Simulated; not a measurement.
# What other settings do to the phonons of GeCl2 (model cell, started as rutile)

Which inputs matter for the phonons of GeCl2 (model cell, started as rutile), and which break the run?

Main program and level: unnamed code; DFT r2SCAN, scalar-relativistic, plane waves, PAW.

The structure was built from a prototype and need not be the compound's stable phase.

**1. The starting structure**

Symmetry: P4_2/mnm, No. 136, tetragonal system. The conventional cell has a = 6.321 Å, b = 6.321 Å, c = 3.945 Å, α = 90.00°, β = 90.00°, γ = 90.00°. Nearest to Ge lie 6 Cl at 2.67 Å. Cl has 3 Ge at 2.67 Å nearest. Farther neighbours and most contacts between anions are not listed.

**2. Linear response at the zone centre**

The cell comes from relaxations at this level that are not shown. The zone centre comes first: it holds the modes that light can see, as far as symmetry allows. The response to a homogeneous field gives the Born charges and the dielectric tensor.

The input, input.yaml:

```yaml
crystal:
  lattice:
    - [6.3207850091, 0.0, 0.0]
    - [0.0, 6.3207850091, 0.0]
    - [0.0, 0.0, 3.9452370847]
  atoms:
    - { symbol: Ge, position: [0.0, 0.0, 0.0] }
    - { symbol: Ge, position: [0.5, 0.5, 0.5] }
    - { symbol: Cl, position: [0.2986439101, 0.2986439101, 0.0] }
    - { symbol: Cl, position: [0.7013560899, 0.7013560899, 0.0] }
    - { symbol: Cl, position: [0.7986439101, 0.2013560899, 0.5] }
    - { symbol: Cl, position: [0.2013560899, 0.7986439101, 0.5] }
kpoints:
  mp_grid: { grid: [4, 4, 8] }
hamiltonian:
  xc: r2scan
scf:
  occupations: { method: fixed }
output:
  eigenvalues: true
phonons:
  method: dfpt
  dielectric: true
  rigid_motions: translations
```

Launch:

```sh
> dft run input.yaml --threads 8 --pin off --max-ram 14336MiB --backend cpu --events-out ev --progress --plain --runs-dir out
```

Numbers of over 12 decimals in the logs are rounded to 6 here.

The program printed:

```text
Engine: dft, aarch64-unknown-linux-gnu
Pseudopotentials: kind: paw
Pseudopotential: Ge, paw, valence charge 14, recommended cutoff 500 eV (meta_gga), Ge.paw
Pseudopotential: Cl, paw, valence charge 7, recommended cutoff 500 eV (meta_gga), Cl.paw
Functional definition: r2SCAN
  parameter k0 = 0.174
  parameter k1 = 0.065
  parameter a1 = 4.9479
  exchange = r2scan_x(k0 = k0, k1 = k1, a1 = a1)
  correlation = r2scan_c
Crystal: 6 atoms, lattice volume = 157.621 Å³
Basis set: ecut = 500 eV, 4059 PW (Γ), exchange–correlation on 240×240×150 points (125 copies of the dense FFT grid, shifted against one another)
Bands: 34, of which v1, the nominal top of the filled ones, is band 28 counted from 1 (27 counted from 0)
Symmetry: 16 space group operations
k-points: 68 of 128 (irreducible under 1 space group operation, time reversal used)
Non-local potential: Ge, projectors of the file, l = 0: 2, l = 1: 2, l = 2: 3, l = 3: 1
Non-local potential: Cl, projectors of the file, l = 0: 2, l = 1: 2, l = 2: 2
PAW form: soft (Blöchl's): semilocal exchange-correlation on the pseudo side does not see the compensation charge
PAW frozen core: Ge, regenerated for the run's functional (the file was generated under x = pbe(κ = 0.804, μ = 0.219515), c = pbe(β = 0.066725))
PAW frozen core: Cl, regenerated for the run's functional (the file was generated under x = pbe(κ = 0.804, μ = 0.219515), c = pbe(β = 0.066725))
PAW one-centre angular grid: Ge, 590 points (default); XC on 160 Gauss nodes
PAW one-centre angular grid: Cl, 302 points (default); XC on 160 Gauss nodes
Initial density: superposition of atomic densities (neutral atoms: chi_scale 0, normalization atom), corrected by the library's trained network
Initial wavefunctions: pseudopotential atomic-orbital guess
Functional: x = r2scan, c = r2scan; τ floored in thin density (d = 2e-4 eV/Å³)
SCF iter   1: F=—  HF=-12944.699734 eV  |F-HF|=—  |Δ(HF+E_count)|=         —  Δρ=4.69e-3  dr2=1.73e-2  dr2_τ=7.53e-3  ethr=1.77e-3  ⟨swp⟩=5.0  Hψ=8247  notcnv=0  defer=263
preconditioner: auto → Resta (q_TF=auto, 2.296 Å⁻¹)  ε∞=3.9  [insulator: Δε(μ)=2.165 eV  Ē_g=10.417 eV  n_scr=38 (ndim 8)  ℏωp=17.7 eV  f_vac=0.105  ε∞_Penn≈3.9]
SCF iter   2: F=—  HF=-12944.716385 eV  |F-HF|=—  |Δ(HF+E_count)|=   1.67e-2  Δρ=2.30e-3  dr2=6.37e-3  dr2_τ=1.29e-4  ethr=3.09e-5  ⟨swp⟩=2.0  Hψ=4904  notcnv=0  defer=266
SCF iter   3: F=—  HF=-12944.716246 eV  |F-HF|=—  |Δ(HF+E_count)|=   1.40e-4  Δρ=1.01e-3  dr2=1.31e-3  dr2_τ=2.81e-5  ethr=1.14e-5  ⟨swp⟩=2.3  Hψ=2703  notcnv=0  defer=270
SCF iter   4: F=—  HF=-12944.716270 eV  |F-HF|=—  |Δ(HF+E_count)|=   2.39e-5  Δρ=1.27e-4  dr2=1.60e-5  dr2_τ=1.01e-6  ethr=2.34e-6  ⟨swp⟩=2.0  Hψ=3286  notcnv=0  defer=270
SCF iter   5: F=—  HF=-12944.716282 eV  |F-HF|=—  |Δ(HF+E_count)|=   1.30e-5  Δρ=3.16e-5  dr2=2.93e-6  dr2_τ=3.71e-7  ethr=2.86e-8  ⟨swp⟩=2.0  Hψ=3420  notcnv=0  defer=116
SCF iter   6: F=—  HF=-12944.716356 eV  |F-HF|=—  |Δ(HF+E_count)|=   7.38e-5  Δρ=8.22e-6  dr2=2.28e-7  dr2_τ=2.92e-9  ethr=5.24e-9  ⟨swp⟩=2.0  Hψ=3149  notcnv=0  defer=116
SCF iter   7: F=—  HF=-12944.716356 eV  |F-HF|=—  |Δ(HF+E_count)|=   1.53e-7  Δρ=2.39e-6  dr2=1.45e-8  dr2_τ=3.23e-10  ethr=4.08e-10  ⟨swp⟩=2.0  Hψ=4100  notcnv=0  defer=116
SCF iter   8: F=—  HF=-12944.716356 eV  |F-HF|=—  |Δ(HF+E_count)|=   1.43e-8  Δρ=4.52e-7  dr2=3.51e-10  dr2_τ=1.30e-11  ethr=2.59e-11  ⟨swp⟩=2.0  Hψ=4100  notcnv=0  defer=116
SCF iter   9: F=-12944.716356 eV  HF=-12944.716356 eV  |F-HF|=1.09e-11  |Δ(HF+E_count)|=  6.11e-10  Δρ=8.68e-8  dr2=1.53e-11  dr2_τ=8.31e-13  ethr=1.00e-12  ⟨swp⟩=12.5  Hψ=13739  notcnv=0
SCF 1 converged in 9 iterations: F = -12944.716356 eV  dr2 = 1.53e-11
  greatest PAW one-centre occupation: 0.998 electrons in one spin orbital (limit 2), on the Ge atom at site 0 (counted from 0), in its partial waves of l = 2
DFPT response loops at Γ: preconditioner auto → Resta (q_TF=auto, 2.296 Å⁻¹)  ε∞=5.2 (no band partly filled); β = 1.00, the filter's whole step (`scf.mixing.beta` (0.50) is not read by the response loops at its default; to damp them type it under 1.00, their step now; it binds the ground state too); Broyden in place of MSR1
── the response to a field inside a basis, on 4×4×8 k-points: an SCF that follows is theirs, and a resumed run solves both again ──
Bands: 29, of which v1, the nominal top of the filled ones, is band 28 counted from 1 (27 counted from 0)
k-points: 12 of 128
Initial density: handed on by an earlier stage of this run
Initial wavefunctions: pseudopotential atomic-orbital guess (no wavefunctions were taken with the density)
Eigensolver: Dense (12 Hₖ)
SCF iter   1: F=—  HF=-12944.614633 eV  |F-HF|=—  |Δ(HF+E_count)|=         —  Δρ=4.31e-4  dr2=7.17e-5  dr2_τ=4.45e-5  ethr=1.00e-1
preconditioner: auto → Resta (q_TF=auto, 2.296 Å⁻¹)  ε∞=4.8  [insulator: Δε(μ)=2.421 eV  Ē_g=9.086 eV  n_scr=38 (ndim 8)  ℏωp=17.7 eV  f_vac=0.107  ε∞_Penn≈4.8]
SCF iter   2: F=—  HF=-12944.614772 eV  |F-HF|=—  |Δ(HF+E_count)|=   1.39e-4  Δρ=2.31e-4  dr2=2.02e-5  dr2_τ=8.72e-6  ethr=1.28e-7
SCF iter   3: F=—  HF=-12944.614816 eV  |F-HF|=—  |Δ(HF+E_count)|=   4.47e-5  Δρ=3.69e-5  dr2=1.15e-6  dr2_τ=1.98e-7  ethr=3.60e-8
SCF iter   4: F=—  HF=-12944.614817 eV  |F-HF|=—  |Δ(HF+E_count)|=   5.43e-7  Δρ=8.72e-6  dr2=1.44e-7  dr2_τ=1.75e-8  ethr=2.06e-9
SCF iter   5: F=-12944.614817 eV  HF=-12944.614817 eV  |F-HF|=1.85e-8  |Δ(HF+E_count)|=   9.12e-8  Δρ=3.33e-6  dr2=2.80e-8  dr2_τ=8.72e-10  ethr=2.56e-10
SCF 1 converged in 5 iterations: F = -12944.614817 eV  dr2 = 2.80e-8
DFPT response loops at Γ: preconditioner auto → Resta (q_TF=auto, 2.296 Å⁻¹)  ε∞=5.0 (no band partly filled); β = 1.00, the filter's whole step (`scf.mixing.beta` (0.50) is not read by the response loops at its default; to damp them type it under 1.00, their step now; it binds the ground state too); Broyden in place of MSR1
WARN: field response: ε∞ stands inside a basis, on 4×4×8 points; the force constants stand on the 4×4×8 k-mesh, whose period is 12.92 times the interband length at k = (0.0000, -0.5000, -0.5000), direct gap 2.934 eV, under 14: take them and everything formed from them as unconverged, and compare with a denser kpoints.mp_grid
SCF converged after 9 iterations
Free energy (F): -12944.716356 eV
Harris-Foulkes:  -12944.716356 eV  (|F-HF|=1.09e-11)
Internal energy: -12944.716356 eV  (E = F + TS)
E sigma→0 (E₀):  -12944.716356 eV
Fermi energy:    3.298500 eV
--- Per-component energies (eV) ---
  E_band       = -545.813565
  E_kinetic    = 855.329844
  E_local      = -6642.206666  (includes V_loc(G=0)·N_el)
  E_nonlocal   = 937.986381
  E_hartree    = 2768.161998
  E_xc         = -551.045599
  E_vxc        = -669.939446  (∫ρ·V_xc dr)
  E_paw        = -6716.527125  (= ΣΔE_a)
  E_vpaw       = -599.492957  (= ΣTr[D̂ρ^β])
  E_aug_tail   = 0.000175  (compensation charges beyond the density's cutoff)
  E_vtau       = 36.185113  (kinetic-family band-sum trace: ∫τ·v_τ [+ j·A + Jᵃ·Aᵃ] dr)
  E_ewald      = -3593.698206
  E_core_change = -2.717159  (= ΣΔE_core)
  E_smearing   = -0.000000  (= −TS)
  E_closure    = -0.000000  (closes the sum)
  Σ components = -12944.716356   (vs F -12944.716356, Δ=0.00e0)
--- Band table (eV; the first three rows and the last of 68) ---
  k-point 0: bands = [... 24 lower, 1.2201, 1.2201, 1.6245, 3.1542, 5.6757, 5.6757, 6.3360, 8.2225, ... 2 higher]
  k-point 1: bands = [... 24 lower, 1.2006, 1.2006, 1.5628, 3.2864, 6.0615, 6.0615, 6.3477, 8.2420, ... 2 higher]
  k-point 2: bands = [... 24 lower, 1.0870, 1.3776, 1.5784, 3.2985, 6.5984, 6.8032, 6.8032, 8.2779, ... 2 higher]
  k-point 67: bands = [... 24 lower, 1.0435, 1.0435, 1.7832, 1.7832, 7.4029, 7.4029, 7.6137, 7.6137, ... 2 higher]
--- Phonons (Γ-DFPT): 4 representative perturbations + reference, on 68 of 128 k-points (Σ response iterations 29) ---
  k mesh reduced under 1 symmetry operation, with k and −k counted as one. Each operation leaves every solved perturbation unchanged. A smaller set is not considered because the functional reads the kinetic-energy density
  ASR residual: 1.341e-4 → 0.000e0 eV/Å²; symmetrization residual: 2.435e-5 eV/Å²
  ASR residual per site (eV/Å²): 1.34e-4 1.34e-4 2.03e-5 2.03e-5 2.03e-5 2.03e-5
  Γ frequencies (cm⁻¹): -100.87 -100.87 -98.53 -19.14 0.00 0.00 0.00 16.50 70.51 77.90 77.90 106.97 150.37 150.37 177.68 177.68 199.12 246.93
  ε∞ (high-frequency dielectric tensor):
        5.507502     0.000000     0.000000
        0.000000     5.507502     0.000000
        0.000000     0.000000     5.178231
  softest optical mode at Γ: -100.87 cm⁻¹; the repairs (sum rule, projections) moved no ω² at Γ by more than (1.97 cm⁻¹)²
  Born effective charges Z* (e; rows j = field, columns β = displacement):
    site 0:
         4.03854    0.71436    0.00000
         0.71436    4.03854    0.00000
         0.00000    0.00000    4.19718
    site 1:
         4.03854   -0.71436    0.00000
        -0.71436    4.03854    0.00000
         0.00000    0.00000    4.19718
    site 2:
        -2.01927   -1.74814    0.00000
        -1.74814   -2.01927    0.00000
         0.00000    0.00000   -2.09859
    site 3:
        -2.01927   -1.74814    0.00000
        -1.74814   -2.01927    0.00000
         0.00000    0.00000   -2.09859
    site 4:
        -2.01927    1.74814    0.00000
         1.74814   -2.01927    0.00000
         0.00000    0.00000   -2.09859
    site 5:
        -2.01927    1.74814    0.00000
         1.74814   -2.01927    0.00000
         0.00000    0.00000   -2.09859
  Z* charge neutrality: 4.620e-3 e pre-enforcement
  solved inside a basis spanned on kpoints, on 4×4×8 k-points, its susceptibility summed on 8×8×12: ε∞ is read to err by 2.1e-2, Z* by 2.5e-2 e (field_mesh: kpoints solves on kpoints); Z* is corrected for what the basis lacks
  optical modes at Γ without the LO–TO term, one row a degenerate level:
      ω (cm⁻¹)  modes    IR ((D/Å)²/amu)
       -100.87      2            53.9375
        -98.53      1             0.0000
        -19.14      1             0.0000
         16.50      1            22.6563
         70.51      1             0.0000
         77.90      2             1.9324
        106.97      1             0.0000
        150.37      2             0.0000
        177.68      2             2.6411
        199.12      1             0.0000
        246.93      1             0.0000
  optical modes at Γ + LO–TO along q̂ = [1.0000, 0.0000, 0.0000]:
      ω (cm⁻¹)  modes    IR ((D/Å)²/amu)
       -100.87      1            26.9688
        -98.53      1             0.0000
        -19.14      1             0.0000
         16.50      1            22.6563
         70.51      1             0.0000
         72.90      1             0.0910
         77.90      1             0.9662
        106.97      1             0.0000
[...]
optical modes at Γ + LO–TO along q̂ = [0.0000, 1.0000, 0.0000]:
      ω (cm⁻¹)  modes    IR ((D/Å)²/amu)
[...]
257.39      1            27.6924
  optical modes at Γ + LO–TO along q̂ = [0.0000, 0.0000, 1.0000]:
      ω (cm⁻¹)  modes    IR ((D/Å)²/amu)
       -100.87      2            53.9375
        -98.53      1             0.0000
        -19.14      1             0.0000
         70.51      1             0.0000
         77.90      2             1.9324
        106.97      1             0.0000
        150.37      2             0.0000
        177.68      2             2.6411
        199.12      1             0.0000
        243.88      1            22.6563
        246.93      1             0.0000
```

Wall time 4.4 min (8 threads of Arm Neoverse N1, shared host); peak memory 3.9 GiB.

In the SCF lines HF is the Harris–Foulkes energy and dr2 the Hartree energy of the density residual, in eV; the loop may stop once dr2 is under the threshold and the program's other checks hold. Hψ counts applications of the Hamiltonian.

This step gave:

- gap on the k-mesh: 2.197 eV
- volume per atom: 26.27 Å³
- sum-rule residual before enforcement: 1.34e-4 eV/Å²
- miss of the charge sum rule: 0.004620 e
- estimated error of the dielectric tensor: 0.02094
- estimated error of the Born charges: 0.02502 e
- point group: 4/mmm
- highest optical mode at the zone centre (no LO-TO term): 246.9 cm⁻¹
- lowest optical zone-centre mode: -100.9 cm⁻¹
- mean high-frequency dielectric constant: 5.398
- largest Born charge (third of the trace): 4.091 e
- top of the zone-centre spectrum with the field: 257.4 cm⁻¹

Without the LO-TO term. Patterns of degenerate modes are one choice out of their space. Modes at Γ, with each element's share of the kinetic energy (negative means imaginary):

```csv
mode,frequency (cm⁻¹),symmetry,Ge %,Cl %
1,-100.9,Eu,36,64
2,-100.9,Eu,36,64
3,-98.5,B1u,66,34
4,-19.1,B1g,0,100
5,0.0,acoustic,51,49
6,0.0,acoustic,51,49
7,0.0,acoustic,51,49
8,16.5,A2u,49,51
9,70.5,B1u,34,66
10,77.9,Eu,23,77
11,77.9,Eu,23,77
12,107.0,A2g,0,100
13,150.4,Eg,0,100
14,150.4,Eg,0,100
15,177.7,Eu,91,9
16,177.7,Eu,91,9
17,199.1,A1g,0,100
18,246.9,B2g,0,100
```

Displacements in mode 2 (-100.9 cm⁻¹), the largest set to 1:
```
Ge1  0.73  0.71  0.00
Ge2  0.18  0.11  0.00
Cl3 -0.99 -1.00  0.00
Cl4 -0.99 -1.00  0.00
Cl5  0.06  0.16  0.00
Cl6  0.06  0.16  0.00
```

Displacements in mode 10 (77.9 cm⁻¹), the largest set to 1:
```
Ge1 -0.22 -0.43  0.00
Ge2 -0.33 -0.49  0.00
Cl3 -0.44  0.04  0.00
Cl4 -0.44  0.04  0.00
Cl5  1.00  0.90  0.00
Cl6  1.00  0.90  0.00
```

Before it was imposed, the acoustic sum rule was missed by 1.3e-4 eV/Å² and the charge sum rule by 0.0046 e. Small misses are needed for a sound result but don't prove that mesh and cutoff are converged. The lowest optical mode is imaginary, 100.9i cm⁻¹, so the energy falls along it.

The log warns of the k mesh: “the force constants stand on the 4×4×8 k-mesh, whose period is 12.92 times the interband length at k = (0.0000, -0.5000, -0.5000), direct gap 2.934 eV, under 14: take them and everything formed from them as unconverged”.

**3. Response at finite wavevector**

The mesh has a single point along some directions, so zone-edge points there are not solved. Linear response on a 1×1×2 q mesh gives force constants as far as a supercell of that size would, and the tensors from the zone-centre run are typed in so that the long-range dipole term is interpolated apart.

input.yaml, the sections that differ from step 2:

```yaml
phonons:
  method: dfpt
  qmesh: [1, 1, 2]
  temperatures: { t_max: 1000, t_step: 50 }
  qpath:
    path:
      - [[0.0, 0.0, 0.0], [0.0, 0.5, 0.0], [0.5, 0.5, 0.0], [0.0, 0.0, 0.0], [0.0, 0.0, 0.5], [0.0, 0.5, 0.5], [0.5, 0.5, 0.5], [0.0, 0.0, 0.5]]
      - [[0.0, 0.5, 0.0], [0.0, 0.5, 0.5]]
      - [[0.5, 0.5, 0.0], [0.5, 0.5, 0.5]]
    npoints: 10
  non_analytic_term:
    high_frequency_dielectric_tensor: [[5.5075, 0.0, 0.0], [0.0, 5.5075, 0.0], [0.0, 0.0, 5.1782]]
    born_effective_charges:
      - { species: Ge, tensor: [[4.0385, 0.7144, 0.0], [0.7144, 4.0385, 0.0], [0.0, 0.0, 4.1972]] }
      - { species: Ge, tensor: [[4.0385, -0.7144, 0.0], [-0.7144, 4.0385, 0.0], [0.0, 0.0, 4.1972]] }
      - { species: Cl, tensor: [[-2.0193, -1.7481, 0.0], [-1.7481, -2.0193, 0.0], [0.0, 0.0, -2.0986]] }
      - { species: Cl, tensor: [[-2.0193, -1.7481, 0.0], [-1.7481, -2.0193, 0.0], [0.0, 0.0, -2.0986]] }
      - { species: Cl, tensor: [[-2.0193, 1.7481, 0.0], [1.7481, -2.0193, 0.0], [0.0, 0.0, -2.0986]] }
      - { species: Cl, tensor: [[-2.0193, 1.7481, 0.0], [1.7481, -2.0193, 0.0], [0.0, 0.0, -2.0986]] }
    source: "zone-centre run at this cell"
# crystal, kpoints, hamiltonian, scf, output: as in step 2
```

The program printed:

```text
Warning: phonons: the dynamical matrix that this run interpolates holds no multipole term above the dipole-dipole one, and a site of this crystal is no centre of inversion, so its interpolated transverse optical and acoustic branches and sound speeds can stay off near Gamma, and the density of states and the thermodynamics with them. What a run solves at a wave vector of phonons.qpoints, Gamma apart, where the deck admits one, is free of this, and under fd what a larger phonons.supercell samples
[...]
Crystal: 6 atoms, lattice volume = 157.621 Å³
Basis set: ecut = 500 eV, 4059 PW (Γ), exchange–correlation on 240×240×150 points (125 copies of the dense FFT grid, shifted against one another)
Bands: 34, of which v1, the nominal top of the filled ones, is band 28 counted from 1 (27 counted from 0)
Symmetry: 16 space group operations
k-points: 68 of 128 (irreducible under 1 space group operation, time reversal used)
[...]
SCF iter   1: F=—  HF=-12944.699734 eV  |F-HF|=—  |Δ(HF+E_count)|=         —  Δρ=4.69e-3  dr2=1.73e-2  dr2_τ=7.53e-3  ethr=1.77e-3  ⟨swp⟩=5.0  Hψ=8247  notcnv=0  defer=263
[...]
SCF iter  10: F=-12944.716356 eV  HF=-12944.716356 eV  |F-HF|=0.00e0  |Δ(HF+E_count)|=  1.82e-11  Δρ=1.78e-8  dr2=6.40e-13  dr2_τ=2.72e-14  ethr=1.00e-12  ⟨swp⟩=11.5  Hψ=12102  notcnv=0
SCF 1 converged in 10 iterations: F = -12944.716356 eV  dr2 = 6.40e-13
[...]
NSCF: frozen V_eff on 30 k-points
[...]
SCF converged after 10 iterations
Free energy (F): -12944.716356 eV
[...]
Internal energy: -12944.716356 eV  (E = F + TS)
E sigma→0 (E₀):  -12944.716356 eV
Fermi energy:    3.298500 eV
[...]
--- Band table (eV; the first three rows and the last of 68) ---
  k-point 0: bands = [... 24 lower, 1.2201, 1.2201, 1.6245, 3.1542, 5.6757, 5.6757, 6.3360, 8.2225, ... 2 higher]
  k-point 1: bands = [... 24 lower, 1.2006, 1.2006, 1.5628, 3.2864, 6.0615, 6.0615, 6.3477, 8.2420, ... 2 higher]
  k-point 2: bands = [... 24 lower, 1.0870, 1.3776, 1.5784, 3.2985, 6.5984, 6.8032, 6.8032, 8.2779, ... 2 higher]
  k-point 67: bands = [... 24 lower, 1.0435, 1.0435, 1.7832, 1.7832, 7.4029, 7.4029, 7.6137, 7.6137, ... 2 higher]
[...]
ASR residual: 1.314e-4 → 0.000e0 eV/Å²; symmetrization residual: 2.435e-5 eV/Å²
  ASR residual per site (eV/Å²): 1.31e-4 1.31e-4 1.38e-5 1.38e-5 1.38e-5 1.38e-5
[...]
--- Phonons (arbitrary-q DFPT): 2 irreducible q on the 1×1×2 mesh ---
  q = [0.0000, 0.0000, 0.0000] (star 1, of the zone-centre solve; hermiticity 1.33e-5, symmetrization 3.36e-8): -100.87 -100.87 -98.53 -19.14 0.00 0.00 0.00 16.50 70.51 77.90 77.90 106.97 150.37 150.37 177.68 177.68 199.12 246.93
  q = [0.0000, 0.0000, -0.5000] (star 1, 4 solved perturbations in 170 linear systems a pass and spin channel, the states on 50 of 128 k-point pairs; hermiticity 1.68e-6, symmetrization 1.70e-12): -104.71 -104.71 64.15 64.15 76.17 76.17 79.47 79.47 84.11 84.11 123.56 123.56 136.92 136.92 141.84 141.84 209.56 209.56
  sum rule: each row above includes the acoustic sum rule's correction from the zone centre's row sums; it moved no ω² by more than (0.73 cm⁻¹)²
  mesh force constants: q→R imaginary residual 0.00e0; ASR residual 1.314e-4 → 0.000e0 eV/Å²; symmetrization residual 1.998e-15 eV/Å²
  interpolated dispersion: 94 rows × 18 modes
  density of states and harmonic sums: on the 10×10×16 q-mesh, interpolated from the force constants of a 1×1×2 supercell (with the dipole–dipole term of supplied tensors)
  largest difference from the sums on the solved wave vectors: F 4.05e-1 eV, S 5.71e-4 and C_V 1.65e-4 eV/K
  zero-point energy: 0.110428 eV/cell   skipped modes (ω ≤ 0): 501, of them read as no rigid motion or as one in doubt: 498 (2.582e0 modes/cell left out, lowest -104.71 cm⁻¹)   left out of the sums: 1.44e-1 of the cell's modes: C_V's classical limit lies that fraction below 3 k_B per atom; for a crystal, a wire or a layer, F and S can be off by more, and a phonons.interpolated_qmesh denser along its periods is the remedy for the sampling
```

It took 4.8 min on 8 threads; peak memory 3.6 GiB.

Numbers from this step:

```yaml
sum_rule_residual_before_enforcement: 1.31e-4 eV/Å²
lowest_mode_on_the_q_mesh_acoustic_modes_at_gamma_apart: -104.7 cm⁻¹
highest_frequency_at_a_solved_wavevector_no_lo_to_term_at_gamma: 246.9 cm⁻¹
```

Frequencies (cm⁻¹) solved at each irreducible wavevector; negative means imaginary. Frequencies by wavevector, by row:

```csv
q in reciprocal lattice units,star,mode 1,mode 2,mode 3,mode 4,mode 16,mode 17,mode 18
0 0 0,1,-100.9,-100.9,-98.5,-19.1,177.7,199.1,246.9
0 0 -0.5,1,-104.7,-104.7,64.2,64.2,141.8,209.6,209.6
```

Symmetry leaves 2 wavevectors to solve. The lowest mode among them, the acoustic zeros apart, lies at q = (0, 0, -0.5) and is imaginary, 104.7i cm⁻¹, so the energy falls along it.

(Continued in part 2 of 2.)

[Logs are printed without paths, hosts, clocks, repeated set-up lines and the standing remarks that a program may print on its own settings, such as how far it seeks lower states.]

[Hosts, paths, dates, database ids (printed as entryN), source tags and the programs' standing remarks are cut or masked in the printed files.]
